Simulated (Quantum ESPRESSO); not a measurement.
# NH on Zr(0001), hcp start, 2x2 cell: work function, bands and core levels, part 2 of 5

Wanted: core-level shifts and unfolded surface bands for NH on Zr(0001), hcp start, 2x2 cell.

Quantum ESPRESSO 7.5; DFT, PBE, plane waves, ultrasoft GBRV pseudopotentials, scalar-relativistic.

So far. Step 2 (Projected DOS and spectra): At the Fermi level the DOS is 7.38 states/eV a cell, and on the broadened curves Zr 4d holds 78 % of the total there.

**3. Relaxing the atoms**

System of this step: Zr16HN. The cell holds 18 atoms: 1 H, 1 N and 16 Zr. Cell: a = 6.460 Å, b = 6.460 Å, c = 24.935 Å, α = 90.0°, β = 90.0°, γ = 60.0°. It derives from Zr. How the cell was made: adsorbate; added: NH; site: hcp; coverage 0.25 monolayer; cell: 2x2; on one face. Regions: ad, 2 atoms (1 H and 1 N); L1, 4 atoms (4 Zr); L2, 4 atoms (4 Zr); L3, 4 atoms (4 Zr); rest, 4 atoms (4 Zr). Vacuum lies along c.

The cut or typed positions aren't at rest, and spectra shift with geometry, so the relaxation comes first. 8 atoms are held to stand for the bulk. A dipole correction cancels the field between unlike faces.

The input, relax.in:

```
&control
  calculation = 'relax'
  prefix = 'pes'
  outdir = './tmp'
  pseudo_dir = './pp'
  tprnfor = .true.
  nstep = 45
  forc_conv_thr = 0.00117
  tefield = .true.
  dipfield = .true.
/
&system
  ibrav = 0
  nat = 18
  ntyp = 3
  ecutwfc = 40.0
  ecutrho = 200.0
  occupations = 'smearing'
  nbnd = 113
  smearing = 'fd'
  degauss = 0.00367
  edir = 3
  emaxpos = 0.98
  eopreg = 0.04
  eamp = 0.0
/
&electrons
  conv_thr = 1.1e-07
  mixing_beta = 0.3
  electron_maxstep = 120
  mixing_mode = 'local-TF'
/
&ions
/
ATOMIC_SPECIES
H 1.0080 h_pbe_v1.4.uspp.F.UPF
N 14.0070 n_pbe_v1.2.uspp.F.UPF
Zr 91.2240 zr_pbe_v1.uspp.F.UPF
CELL_PARAMETERS angstrom
 6.460000000 0.000000000 0.000000000
 3.230000000 5.594524108 0.000000000
 0.000000000 0.000000000 24.935000000
ATOMIC_POSITIONS crystal
H 0.334641511 0.333333333 0.699217967
N 0.333822338 0.333333333 0.657910567
Zr 0.000000000 0.000000000 0.611790656
Zr 0.500000000 0.000000000 0.611790656
Zr 0.000000000 0.500000000 0.611790656
Zr 0.500000000 0.500000000 0.611790656
Zr 0.833333333 0.333333333 0.508121115
Zr 0.333333333 0.333333333 0.508121115
Zr 0.833333333 0.833333333 0.508121115
Zr 0.333333333 0.833333333 0.508121115
Zr 0.000000000 0.000000000 0.404451574 0 0 0
Zr 0.500000000 0.000000000 0.404451574 0 0 0
Zr 0.000000000 0.500000000 0.404451574 0 0 0
Zr 0.500000000 0.500000000 0.404451574 0 0 0
Zr 0.833333333 0.333333333 0.300782033 0 0 0
Zr 0.333333333 0.333333333 0.300782033 0 0 0
Zr 0.833333333 0.833333333 0.300782033 0 0 0
Zr 0.333333333 0.833333333 0.300782033 0 0 0
K_POINTS automatic
6 6 1 0 0 0
```

The run is started by

```
$ OMP_NUM_THREADS=1 mpirun -n 4 pw.x -nk 4 -in relax.in > relax.out
```

The log of the run:

```text
[banner, memory and clock lines left out]
Program PWSCF v.7.5 starts

          URL

     Presently no symmetry can be used with electric field

     G-vector sticks info

     bravais-lattice index     =            0
     lattice parameter (alat)  =      12.2076  a.u.
     unit-cell volume          =    6081.3730 (a.u.)^3
     number of atoms/cell      =           18
     number of atomic types    =            3
     number of electrons       =       198.00
     number of Kohn-Sham states=          113
     kinetic-energy cutoff     =      40.0000  Ry
     charge density cutoff     =     200.0000  Ry
     scf convergence threshold =      1.1E-07
     mixing beta               =       0.3000
     number of iterations used =            8  local-TF  mixing
     energy convergence thresh.=      1.0E-04
     force convergence thresh. =      1.2E-03
     Exchange-correlation= SLA  PW   PBE  PBE
                           (   1   4   3   4   0   0   0)
     nstep                     =           45

     celldm(1)=  12.207631  celldm(2)=   0.000000  celldm(3)=   0.000000
     celldm(4)=   0.000000  celldm(5)=   0.000000  celldm(6)=   0.000000

     crystal axes: (cart. coord. in units of alat)
               a(1) = (   1.000000   0.000000   0.000000 )
               a(2) = (   0.500000   0.866025   0.000000 )
               a(3) = (   0.000000   0.000000   3.859907 )

     reciprocal axes: (cart. coord. in units 2 pi/alat)
               b(1) = (  1.000000 -0.577350  0.000000 )
               b(2) = (  0.000000  1.154701  0.000000 )
               b(3) = (  0.000000  0.000000  0.259074 )

     PseudoPot. # 1 for H  read from file:
     ./pp/h_pbe_v1.4.uspp.F.UPF
     Pseudo is Ultrasoft, Zval =  1.0
     Generated by new atomic code, or converted to UPF format
     Using radial grid of  615 points,  2 beta functions with:
                l(1) =   0
                l(2) =   0
     Q(r) pseudized with  8 coefficients,  rinner =    0.700

     PseudoPot. # 2 for N  read from file:
     ./pp/n_pbe_v1.2.uspp.F.UPF
     Pseudo is Ultrasoft + core correction, Zval =  5.0
     Generated by new atomic code, or converted to UPF format
     Using radial grid of  729 points,  4 beta functions with:
                l(1) =   0
[...]
Q(r) pseudized with  8 coefficients,  rinner =    0.900   0.900   0.900

     PseudoPot. # 3 for Zr read from file:
     ./pp/zr_pbe_v1.uspp.F.UPF
     Pseudo is Ultrasoft + core correction, Zval = 12.0
     Generated by new atomic code, or converted to UPF format
     Using radial grid of  887 points,  6 beta functions with:
[...]
l(5) =   2
                l(6) =   2
[...]
3.5577   3.5778   3.6889   3.7108   3.7565   3.8658   3.9659   4.0386
     4.0827   4.1107   4.1285   4.1630   4.3067   4.3913   4.6044   4.6047
     4.6504

     the Fermi energy is     3.8813 ev

!    total energy              =   -1607.41198285 Ry
[...]
smearing contrib. (-TS)   =      -0.01576894 Ry
     internal energy E=F+TS    =   -1607.39621391 Ry

     The total energy is F=E-TS. E is the sum of the following terms:
     one-electron contribution =  -10439.55231186 Ry
     hartree contribution      =    5223.51123210 Ry
     xc contribution           =    -289.74533297 Ry
     ewald contribution        =    3898.38999462 Ry
     electric field correction =       0.00020420 Ry

     convergence has been achieved in  12 iterations

[...]
Forces acting on atoms (cartesian axes, Ry/au):

[...]
atom   17 type  3   force =     0.00083976    0.00048246    0.01899584
     atom   18 type  3   force =    -0.00083785    0.00048607    0.01900026

     Total force =     0.055428     Total SCF correction =     0.000373
     Energy error            =      3.6E-03 Ry
     Gradient error          =      4.1E-02 Ry/Bohr

     number of scf cycles    =   2
     number of bfgs steps    =   1

     energy             old  =   -1607.4084126556 Ry
     energy             new  =   -1607.4119828478 Ry

     CASE: energy            _new < energy            _old

     new trust radius        =       0.0492460665 bohr
     new conv_thr            =       0.0000000386 Ry

ATOMIC_POSITIONS (crystal)
[...]
Zr               0.8332464694        0.8332364958        0.5088949052
Zr               0.3335091316        0.8332504059        0.5088943595
[...]
Zr               0.8333333330        0.8333333330        0.3007820330    0   0   0
Zr               0.3333333330        0.8333333330        0.3007820330    0   0   0

     XML data file
     NEW-OLD atomic charge density approx. for the potential

     Check: negative core charge=   -0.000001

[...]
per-process dynamical memory:   585.6 Mb

     Self-consistent Calculation

[...]
ethr =  6.85E-08,  avg # of iterations =  6.0

     negative rho (up, down):  9.666E-01 0.000E+00

     Adding external electric field

     Computed dipole along edir(3) :
        Dipole                0.3138 Ry au,          0.7977 Debye
        Dipole field          0.0006 Ry au,

        Potential amp.       -0.0587 Ry
        Total length         45.2355 bohr

     total energy              =   -1607.41522876 Ry
     estimated scf accuracy    <       0.00004644 Ry

     iteration #  5     ecut=    40.00 Ry     beta= 0.30
     Davidson diagonalization with overlap
     ethr =  2.35E-08,  avg # of iterations =  2.8

     negative rho (up, down):  9.666E-01 0.000E+00

     Adding external electric field

     Computed dipole along edir(3) :
        Dipole                0.3138 Ry au,          0.7977 Debye
        Dipole field          0.0006 Ry au,

        Potential amp.       -0.0587 Ry
        Total length         45.2355 bohr

     total energy              =   -1607.41523024 Ry
     estimated scf accuracy    <       0.00001476 Ry

     iteration #  6     ecut=    40.00 Ry     beta= 0.30
     Davidson diagonalization with overlap
```

The job ended after 40 min (4 MPI ranks of Arm Neoverse V2, shared host).

The run was cut off at its time limit.

(Continued in part 3 of 5.)

[Logs are printed without paths, hosts, clocks, repeated set-up lines and the standing remarks that a program may print on its own settings, such as how far it seeks lower states.]

[Hosts, paths, dates, database ids (printed as entryN), source tags and the programs' standing remarks are cut or masked in the printed files.]

[Maps of the electrostatic potential energy from the unnamed code leave out the sawtooth potential of an applied field or a dipole correction, so their vacuum need not be flat; work functions include it.]
